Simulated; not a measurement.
# 3-layer arsenene (AB) in a perpendicular field

What dipole does a perpendicular field induce in the 3-layer arsenene (AB)? A positive field points along +c.

Method: plane-wave DFT, PBE-D3(BJ), built-in PAW.

## Step 1: The starting structure

The cell holds 6 atoms: 6 As. Cell: a = 3.610 Å, b = 3.610 Å, c = 51.400 Å, α = 90.0°, β = 90.0°, γ = 120.0°. Regions: layer 1: arsenene, 2 atoms (2 As); layer 2: arsenene, 2 atoms (2 As); layer 3: arsenene, 2 atoms (2 As). Vacuum lies along c.

## Step 2: Relaxation

The starting cell is a guess, so the in-plane lattice and the atoms are relaxed first, with the slab cut off from its images along the normal.

input.yaml reads:

```yaml
crystal:
  lattice:
    - [3.61, 0.0, 0.0]
    - [-1.805, 3.1263517077, 0.0]
    - [0.0, 0.0, 51.3999999983]
  atoms:
    - { symbol: As, position: [0.6666666667, 0.3333333333, 0.4007782101] }
    - { symbol: As, position: [0.3333333333, 0.6666666667, 0.4280155642] }
    - { symbol: As, position: [0.0, 0.0, 0.486381323] }
    - { symbol: As, position: [0.6666666667, 0.3333333333, 0.513618677] }
    - { symbol: As, position: [0.6666666667, 0.3333333333, 0.5719844358] }
    - { symbol: As, position: [0.3333333333, 0.6666666667, 0.5992217899] }
  periodic: [true, true, false]
kpoints:
  mp_grid: { grid: [12, 12, 1] }
hamiltonian:
  xc: pbe
  dispersion: d3bj
scf:
  occupations: { method: fermi_dirac, width: 0.05 }
  convergence: { dr2_threshold: 1.0e-09 }
relax:
  f_tol: 0.004
  max_steps: 90
  cell: {}
output:
  write_potential: true
  write_density: true
  volumetric_format: npy
```

On the command line:

```bash
$ dft run input.yaml --threads 4 --pin off --max-ram 8192MiB --backend cpu --events-out ev --progress --plain --runs-dir out
```

Numbers of over 12 decimals in the logs are rounded to 6 here.

The log of the run:

```text
Warning: relax.cell: scf.convergence.dr2_threshold = 1e-9 eV is looser than the 1.47044407391e-10 eV advised for a relaxation that steers and ends on the stress (1e-10 eV for each atom of the cell: 6, times the square of relax.cell.stress_2d_tol = 0.05 N/m over 20.2 Å (the atoms' height at the walk's start and 5 Å past either face), 2.475e-2 GPa, over a crystal's default 0.05). What an SCF threshold leaves in a stress goes as its square root, and in the free energy as the threshold itself, and one threshold admits the most on a small cell: [figures from the program's tests cut] Set scf.convergence.dr2_threshold to 1.47044407391e-10 eV or tighter. [rest of the remark cut]
Engine: dft, x86_64-unknown-linux-gnu
Pseudopotentials: kind: paw
Pseudopotential: As, paw, valence charge 15, recommended cutoff 420 eV (normal), As.paw
Functional definition: PBE
  parameter kappa = 0.804
  parameter beta = 0.066725
  exchange = pbe_x(kappa = kappa, mu = beta*pi^2/3)
  correlation = pbe_c(beta = beta)
Crystal: 6 atoms, lattice volume = 580.107 Å³
Basis set: ecut = 420 eV, 11223 PW (Γ), exchange–correlation on 50×50×720 points (8 copies of the dense FFT grid, shifted against one another)
Bands: 54, of which v1, the nominal top of the filled ones, is band 45 counted from 1 (44 counted from 0)
Symmetry: 6 space group operations
Space group: P3m1 (ITA 156), of the structure as read, at distance tolerance 8.3e-5 Å
k-points: 19 of 144 (time reversal used)
Non-local potential: As, projectors of the file, l = 0: 2, l = 1: 2, l = 2: 3, l = 3: 1
PAW form: soft (Blöchl's): semilocal exchange-correlation on the pseudo side does not see the compensation charge
PAW one-centre angular grid: As, 590 points (default); XC on 64 Gauss nodes
Initial density: superposition of atomic densities (neutral atoms: chi_scale 0, normalization atom), corrected by the library's trained network
Initial wavefunctions: pseudopotential atomic-orbital guess
Functional: x = pbe(κ = 0.804, μ = 0.219515), c = pbe(β = 0.066725)
SCF iter   1: F=—  HF=-29138.292043 eV  |F-HF|=—  |Δ(HF+E_count)|=         —  Δρ=9.47e-4  dr2=2.88e-2  ethr=1.77e-3  ⟨swp⟩=12.1  Hψ=5057  notcnv=0  defer=1
preconditioner: auto → LDOS  [metal: Δε(μ)=0.022 eV  Ē_g=8.793 eV  σ=0.050 eV  W_gap=0.11  n_scr=32 (ndim 8)  ℏωp=8.4 eV  f_vac=0.730  D(μ)=1.43/eV (n_scr^D=10)  β→1.0]
SCF iter   2: F=—  HF=-29138.289053 eV  |F-HF|=—  |Δ(HF+E_count)|=   2.99e-3  Δρ=6.42e-4  dr2=1.27e-2  ethr=3.20e-5  ⟨swp⟩=3.9  Hψ=2965  notcnv=0  defer=36
SCF iter   3: F=—  HF=-29138.287212 eV  |F-HF|=—  |Δ(HF+E_count)|=   1.84e-3  Δρ=2.66e-4  dr2=5.71e-3  ethr=1.41e-5  ⟨swp⟩=3.1  Hψ=1982  notcnv=0  defer=36
SCF iter   4: F=—  HF=-29138.286913 eV  |F-HF|=—  |Δ(HF+E_count)|=   2.99e-4  Δρ=1.25e-4  dr2=8.94e-4  ethr=6.34e-6  ⟨swp⟩=1.9  Hψ=1135  notcnv=0  defer=36
SCF iter   5: F=—  HF=-29138.286775 eV  |F-HF|=—  |Δ(HF+E_count)|=   1.38e-4  Δρ=4.09e-5  dr2=2.09e-4  ethr=9.93e-7  ⟨swp⟩=3.2  Hψ=1835  notcnv=0  defer=36
SCF iter   6: F=—  HF=-29138.286760 eV  |F-HF|=—  |Δ(HF+E_count)|=   1.46e-5  Δρ=1.64e-5  dr2=1.26e-5  ethr=2.32e-7  ⟨swp⟩=2.1  Hψ=1127  notcnv=0  defer=36
SCF iter   7: F=—  HF=-29138.286784 eV  |F-HF|=—  |Δ(HF+E_count)|=   2.41e-5  Δρ=6.60e-6  dr2=8.88e-7  ethr=1.40e-8  ⟨swp⟩=2.9  Hψ=1335  notcnv=0  defer=36
SCF iter   8: F=—  HF=-29138.286795 eV  |F-HF|=—  |Δ(HF+E_count)|=   1.11e-5  Δρ=2.13e-6  dr2=1.61e-7  ethr=9.87e-10  ⟨swp⟩=3.0  Hψ=1462  notcnv=0  defer=36
SCF iter   9: F=—  HF=-29138.286795 eV  |F-HF|=—  |Δ(HF+E_count)|=   3.08e-8  Δρ=9.13e-7  dr2=1.89e-8  ethr=1.79e-10  ⟨swp⟩=2.8  Hψ=1560  notcnv=0  defer=36
SCF iter  10: F=—  HF=-29138.286795 eV  |F-HF|=—  |Δ(HF+E_count)|=   6.14e-9  Δρ=2.83e-7  dr2=3.29e-9  ethr=2.10e-11  ⟨swp⟩=2.8  Hψ=1803  notcnv=0  defer=36
SCF iter  11: F=-29138.286795 eV  HF=-29138.286795 eV  |F-HF|=1.45e-9  |Δ(HF+E_count)|=   1.50e-9  Δρ=1.09e-7  dr2=2.31e-10  ethr=1.11e-12  ⟨swp⟩=9.9  Hψ=6295  notcnv=0
SCF 1 converged in 11 iterations: F = -29138.286795 eV  dr2 = 2.31e-10
  greatest PAW one-centre occupation: 0.999 electrons in one spin orbital (limit 2), on the As atom at site 2 (counted from 0), in its partial waves of l = 2
relax step   1: F+E_penalty+E_count = -29138.28679521 eV  Δ(F+E_penalty+E_count) = +0.000e0 eV  max|allowed force component| = 7.268e-1 eV/Å  Δτ_max = 0.0000 Å  P = -0.626 N/m  Ω = 580.107 Å³  fix = [c, alpha, beta]  reactions: c +0.000 N/m  (11 SCF iters, accepted)
Crystal: 6 atoms, lattice volume = 582.144 Å³
Basis set: ecut = 420 eV, 11259 PW (Γ), exchange–correlation on 50×50×720 points (8 copies of the dense FFT grid, shifted against one another)
Initial density: handed on by an earlier stage of this run
Initial wavefunctions: those handed on with the density
iter 1 solved again at ethr=6.62e-5 eV; its pass at ethr=3.10e-3 eV (dr2=5.96e-2 eV) is discarded
SCF iter   1: F=—  HF=-29138.420076 eV  |F-HF|=—  |Δ(HF+E_count)|=         —  Δρ=4.62e-3  dr2=5.89e-2  ethr=6.62e-5  ⟨swp⟩=2.2  Hψ=5304  notcnv=0
preconditioner: auto → LDOS  [metal: Δε(μ)=0.047 eV  Ē_g=8.876 eV  σ=0.050 eV  W_gap=0.23  n_scr=32 (ndim 8)  ℏωp=8.4 eV  f_vac=0.728  D(μ)=1.10/eV (n_scr^D=8)  β→1.0]
SCF iter   2: F=—  HF=-29138.427603 eV  |F-HF|=—  |Δ(HF+E_count)|=   7.53e-3  Δρ=9.93e-4  dr2=2.32e-2  ethr=6.55e-5  ⟨swp⟩=2.8  Hψ=1670  notcnv=0
SCF iter   3: F=—  HF=-29138.424707 eV  |F-HF|=—  |Δ(HF+E_count)|=   2.90e-3  Δρ=5.71e-4  dr2=1.23e-2  ethr=2.58e-5  ⟨swp⟩=2.8  Hψ=1664  notcnv=0
SCF iter   4: F=—  HF=-29138.423369 eV  |F-HF|=—  |Δ(HF+E_count)|=   1.34e-3  Δρ=1.91e-4  dr2=6.82e-4  ethr=1.37e-5  ⟨swp⟩=2.5  Hψ=1423  notcnv=0
SCF iter   5: F=—  HF=-29138.423199 eV  |F-HF|=—  |Δ(HF+E_count)|=   1.71e-4  Δρ=6.83e-5  dr2=3.18e-4  ethr=7.58e-7  ⟨swp⟩=3.1  Hψ=1594  notcnv=0
SCF iter   6: F=—  HF=-29138.423174 eV  |F-HF|=—  |Δ(HF+E_count)|=   2.41e-5  Δρ=1.97e-5  dr2=5.40e-5  ethr=3.53e-7  ⟨swp⟩=1.9  Hψ=1264  notcnv=0
SCF iter   7: F=—  HF=-29138.423175 eV  |F-HF|=—  |Δ(HF+E_count)|=   6.13e-7  Δρ=1.13e-5  dr2=7.41e-6  ethr=6.00e-8  ⟨swp⟩=2.3  Hψ=1360  notcnv=0
SCF iter   8: F=—  HF=-29138.423185 eV  |F-HF|=—  |Δ(HF+E_count)|=   9.54e-6  Δρ=3.81e-6  dr2=5.48e-7  ethr=8.23e-9  ⟨swp⟩=2.9  Hψ=1425  notcnv=0
SCF iter   9: F=—  HF=-29138.423185 eV  |F-HF|=—  |Δ(HF+E_count)|=   5.28e-8  Δρ=1.49e-6  dr2=5.80e-8  ethr=6.08e-10  ⟨swp⟩=2.9  Hψ=1838  notcnv=0
SCF iter  10: F=—  HF=-29138.423185 eV  |F-HF|=—  |Δ(HF+E_count)|=   1.13e-8  Δρ=5.11e-7  dr2=3.19e-9  ethr=6.45e-11  ⟨swp⟩=2.7  Hψ=1543  notcnv=0
[...]
SCF iter   5: F=—  HF=-29138.473659 eV  |F-HF|=—  |Δ(HF+E_count)|=   3.00e-5  Δρ=2.55e-5  dr2=4.21e-5  ethr=1.52e-7  ⟨swp⟩=3.1  Hψ=2060  notcnv=0
SCF iter   6: F=—  HF=-29138.473664 eV  |F-HF|=—  |Δ(HF+E_count)|=   4.62e-6  Δρ=8.82e-6  dr2=4.10e-6  ethr=4.68e-8  ⟨swp⟩=2.5  Hψ=1305  notcnv=0
SCF iter   7: F=—  HF=-29138.473676 eV  |F-HF|=—  |Δ(HF+E_count)|=   1.19e-5  Δρ=8.81e-6  dr2=4.62e-6  ethr=4.55e-9  ⟨swp⟩=3.0  Hψ=1520  notcnv=0
SCF iter   8: F=—  HF=-29138.473675 eV  |F-HF|=—  |Δ(HF+E_count)|=   4.33e-7  Δρ=1.85e-6  dr2=1.54e-7  ethr=4.55e-9  ⟨swp⟩=2.3  Hψ=1211  notcnv=0
SCF iter   9: F=—  HF=-29138.473675 eV  |F-HF|=—  |Δ(HF+E_count)|=   7.59e-9  Δρ=8.37e-7  dr2=2.98e-8  ethr=1.71e-10  ⟨swp⟩=2.9  Hψ=1535  notcnv=0
SCF iter  10: F=-29138.473675 eV  HF=-29138.473675 eV  |F-HF|=6.66e-10  |Δ(HF+E_count)|=   5.84e-9  Δρ=2.55e-7  dr2=9.26e-10  ethr=1.11e-12  ⟨swp⟩=9.8  Hψ=8175  notcnv=0
SCF 3 converged in 10 iterations: F = -29138.473675 eV  dr2 = 9.26e-10
relax step   3: F+E_penalty+E_count = -29138.47367509 eV  Δ(F+E_penalty+E_count) = -5.049e-2 eV  max|allowed force component| = 2.684e-1 eV/Å  Δτ_max = 0.1363 Å  P = +0.571 N/m  Ω = 580.515 Å³  energy of the carried Pulay correction = -1.278e-5 eV  fix = [c, alpha, beta]  reactions: c +0.000 N/m  (10 SCF iters, accepted)
[...]
relax step   4: F+E_penalty+E_count = -29138.49726833 eV  Δ(F+E_penalty+E_count) = -2.359e-2 eV  max|allowed force component| = 5.958e-2 eV/Å  Δτ_max = 0.1227 Å  P = +0.607 N/m  Ω = 581.538 Å³  energy of the carried Pulay correction = -4.474e-5 eV  fix = [c, alpha, beta]  reactions: c +0.000 N/m  (10 SCF iters, accepted)
[...]
relax step   5: F+E_penalty+E_count = -29138.49978012 eV  Δ(F+E_penalty+E_count) = -2.512e-3 eV  max|allowed force component| = 9.151e-2 eV/Å  Δτ_max = 0.0951 Å  P = +0.962 N/m  Ω = 582.595 Å³  energy of the carried Pulay correction = -7.772e-5 eV  fix = [c, alpha, beta]  reactions: c +0.000 N/m  (10 SCF iters, accepted)
[...]
relax step   6: F+E_penalty+E_count = -29138.50495477 eV  Δ(F+E_penalty+E_count) = -5.175e-3 eV  max|allowed force component| = 3.354e-2 eV/Å  Δτ_max = 0.0778 Å  P = -0.403 N/m  Ω = 590.634 Å³  energy of the carried Pulay correction = -3.266e-4 eV  fix = [c, alpha, beta]  reactions: c -0.000 N/m  (10 SCF iters, accepted)
[...]
relax step   7: F+E_penalty+E_count = -29138.50564586 eV  Δ(F+E_penalty+E_count) = -6.911e-4 eV  max|allowed force component| = 1.435e-3 eV/Å  Δτ_max = 0.0039 Å  P = -0.013 N/m  Ω = 588.261 Å³  energy of the carried Pulay correction = -2.535e-4 eV  fix = [c, alpha, beta]  reactions: c -0.000 N/m  (8 SCF iters, accepted)
Initial wavefunctions: pseudopotential atomic-orbital guess (no wavefunctions were taken with the density)
iter 1 solved again at ethr=1.58e-7 eV; its pass at ethr=3.10e-3 eV (dr2=1.42e-4 eV) is discarded
SCF iter   1: F=—  HF=-29138.505800 eV  |F-HF|=—  |Δ(HF+E_count)|=         —  Δρ=8.25e-6  dr2=3.31e-8  ethr=1.58e-7  ⟨swp⟩=5.9  Hψ=8910  notcnv=0
eigensolver tolerance schedule: the retry pair's looser diagonalisation over-reported the residual by 4295.63 of it (diagonalisation noise at 0.28 of the residual, at the tolerance the schedule requests for it); recorded, not acted on — ethr = c·dr2/N_el stays at c = 1.0e-1
preconditioner: auto → LDOS  [metal: Δε(μ)=0.031 eV  Ē_g=8.960 eV  σ=0.050 eV  W_gap=0.16  n_scr=32 (ndim 8)  ℏωp=8.4 eV  f_vac=0.735  D(μ)=1.33/eV (n_scr^D=10)  β→1.0]
SCF iter   2: F=—  HF=-29138.505904 eV  |F-HF|=—  |Δ(HF+E_count)|=   1.04e-4  Δρ=2.09e-6  dr2=3.06e-8  ethr=3.67e-11  ⟨swp⟩=5.1  Hψ=3195  notcnv=0
SCF iter   3: F=—  HF=-29138.505902 eV  |F-HF|=—  |Δ(HF+E_count)|=   2.33e-6  Δρ=7.76e-7  dr2=5.56e-9  ethr=3.40e-11  ⟨swp⟩=2.7  Hψ=1944  notcnv=0
SCF iter   4: F=—  HF=-29138.505904 eV  |F-HF|=—  |Δ(HF+E_count)|=   2.10e-6  Δρ=4.48e-7  dr2=8.35e-9  ethr=6.18e-12  ⟨swp⟩=3.2  Hψ=2116  notcnv=0
SCF iter   5: F=-29138.505904 eV  HF=-29138.505904 eV  |F-HF|=9.28e-10  |Δ(HF+E_count)|=   1.57e-7  Δρ=8.39e-8  dr2=2.41e-10  ethr=1.11e-12  ⟨swp⟩=13.1  Hψ=7721  notcnv=0
SCF 8 converged in 5 iterations: F = -29138.505904 eV  dr2 = 2.41e-10
relax step   8: F+E_penalty+E_count = -29138.50590403 eV  Δ(F+E_penalty+E_count) = -2.582e-4 eV  max|allowed force component| = 1.451e-3 eV/Å  Δτ_max = 0.0000 Å  P = -0.010 N/m  Ω = 588.261 Å³  fix = [c, alpha, beta]  reactions: c -0.000 N/m  stress off target by 1.05e-2 N/m on what of the cell is left free  SCF on the basis re-selected at this cell (its energy is not comparable with the rows above)  (5 SCF iters)
basis re-selected at this cell: Δ(F+E_penalty+E_count) = -2.582e-4 eV, ΔP = +0.003 N/m vs the last step (what re-selecting the basis moved, of the pressure what is left beyond the Pulay correction that the steps carried, after the strain that the cell walked since its last selection, with what the two solves' SCF thresholds leave and, on support functions, any second-order correction that the steps lacked; it is no m [...]
SCF converged after 5 iterations
Free energy (F): -29138.505904 eV
Harris-Foulkes:  -29138.505904 eV  (|F-HF|=9.28e-10)
Internal energy: -29138.496042 eV  (E = F + TS)
E sigma→0 (E₀):  -29138.500973 eV
Entropy (-TS):   -0.009862 eV (-1.644 meV/atom)
Fermi energy:    -4.141180 eV
--- Per-component energies (eV) ---
  E_band       = -2749.727320
  E_kinetic    = 614.386125
  E_local      = -569673.680913  (includes V_loc(G=0)·N_el)
  E_nonlocal   = -4024.357870
  E_hartree    = 284704.786270
  E_xc         = -474.545549
  E_vxc        = -473.928204  (∫ρ·V_xc dr)
  E_paw        = -11007.341387  (= ΣΔE_a)
  E_vpaw       = 1398.282022  (= ΣTr[D̂ρ^β])
  E_aug_tail   = 0.000037  (compensation charges beyond the density's cutoff)
  E_ewald      = 270724.111442
  E_disp       = -1.854199  (pairwise vdW)
  E_smearing   = -0.009862  (= −TS)
  E_closure    = -0.000000  (closes the sum)
  Σ components = -29138.505904   (vs F -29138.505904, Δ=0.00e0)
--- Forces (eV/Å), atoms counted from 1 ---
  atom   1  As     0.00000000     0.00000000    -0.00084274
  atom   2  As     0.00000000     0.00000000     0.00050095
  atom   3  As     0.00000000    -0.00000000     0.00037755
  atom   4  As     0.00000000     0.00000000     0.00112461
  atom   5  As     0.00000000     0.00000000     0.00029051
  atom   6  As     0.00000000    -0.00000000    -0.00145144
  max |Σ_I F_I| component: 5.55e-7 eV/Å
--- 2D stress c σ (N/m, compression-positive) ---
       -0.010496      -0.000000       0.000000
       -0.000000      -0.010496      -0.000000
        0.000000      -0.000000      -0.000000
  P = ½ c Tr σ = -0.0105 N/m
--- Band table (eV; the first three rows and the last of 19) ---
  k-point 0: bands = [... 41 lower, -5.5987, -5.4445, -5.4445, -4.3941, -3.8419, -3.2844, -2.6428, -2.6428, ... 5 higher]
  k-point 1: bands = [... 41 lower, -5.7104, -5.6391, -5.4902, -4.0737, -3.3378, -2.8560, -2.5708, -2.4446, ... 5 higher]
  k-point 2: bands = [... 41 lower, -6.0988, -6.0530, -5.4727, -4.7019, -3.2711, -3.0571, -2.3803, -2.0804, ... 5 higher]
  k-point 18: bands = [... 41 lower, -7.5880, -7.4489, -7.2976, -6.6725, -3.4134, -3.0869, -2.9286, -2.0145, ... 5 higher]
  the weakly bound empty levels are not read free of the cell's end (no_gap_told)
--- Relaxed structure (7 steps of the walk, 7 accepted, 1 SCFs on fresh bases) ---
  F+E_penalty+E_count = -29138.50590403 eV   max|allowed force component| = 1.451e-3 eV/Å   (the final SCF, on the basis selected at the relaxed cell)
  cell:  # Å, volume = 588.2609 Å³
    - [3.635282, 0, 0]
    - [-1.817641, 3.148247, 0]
    - [0, 0, 51.3999999983]
  atoms:
    - { symbol: As, position: [0.666667, 0.333333, 0.408003] }
    - { symbol: As, position: [0.333333, 0.666667, 0.434372] }
    - { symbol: As, position: [-2.467162276908891e-17, -1.850371707681668e-17, 0.478103] }
    - { symbol: As, position: [0.666667, 0.333333, 0.504477] }
    - { symbol: As, position: [0.666667, 0.333333, 0.574104] }
    - { symbol: As, position: [0.333333, 0.666667, 0.600941] }
```

The job ended after 3.4 min (4 threads of Intel Xeon at 2.50GHz (Skylake/Cascade Lake), shared host; peak memory 1.3 GiB; 13 min of CPU time).

Step by step:

| step | energy less that of the first step (eV) | largest force component (eV/Å) | volume (Å³) |
| --- | --- | --- | --- |
| 1 | 0.0000 | 0.7268 | 580.11 |
| 2 | -0.1364 | 0.3823 | 582.14 |
| 3 | -0.1869 | 0.2684 | 580.52 |
| 4 | -0.2105 | 0.0596 | 581.54 |
| 5 | -0.2130 | 0.0915 | 582.59 |
| 6 | -0.2182 | 0.0335 | 590.63 |
| 7 | -0.2189 | 0.0014 | 588.26 |
| 8* | -0.2191 | 0.0015 | 588.26 |

Relaxation steps marked * repeat the geometry before them on a plane-wave basis chosen anew for their cell, so energy and pressure can jump there.

Forces are held to the 6 operations that the run works with; a distortion that breaks them can't arise in this run.

| cell as run | before | after | change |
| --- | --- | --- | --- |
| a (Å) | 3.610 | 3.635 | +0.7 % |
| b (Å) | 3.610 | 3.635 | +0.7 % |

The atoms that moved most (Å, along periodic axes as changes of fractional coordinates times the final cell, across vacuum about the mean position):

| atom | dx | dy | dz | length |
| --- | --- | --- | --- | --- |
| As4 | 0.000 | 0.000 | -0.470 | 0.470 |
| As3 | 0.000 | 0.000 | -0.425 | 0.425 |
| As1 | 0.000 | 0.000 | 0.371 | 0.371 |
| As2 | 0.000 | 0.000 | 0.327 | 0.327 |
| As5 | 0.000 | 0.000 | 0.109 | 0.109 |
| As6 | 0.000 | 0.000 | 0.088 | 0.088 |

This step gave:

```
energy at zero smearing : -29138.5010 eV
```

The lattice constant a goes from 3.610 to 3.635 Å.

(Continued in part 2 of 3.)

[Logs are printed without paths, hosts, clocks, repeated set-up lines and the standing remarks that a program may print on its own settings, such as how far it seeks lower states.]

[Hosts, paths, dates, database ids (printed as entryN), source tags and the programs' standing remarks are cut or masked in the printed files.]

[Maps of the electrostatic potential energy from the program leave out the sawtooth potential of an applied field or a dipole correction, so their vacuum need not be flat; planar profiles and work functions include it.]
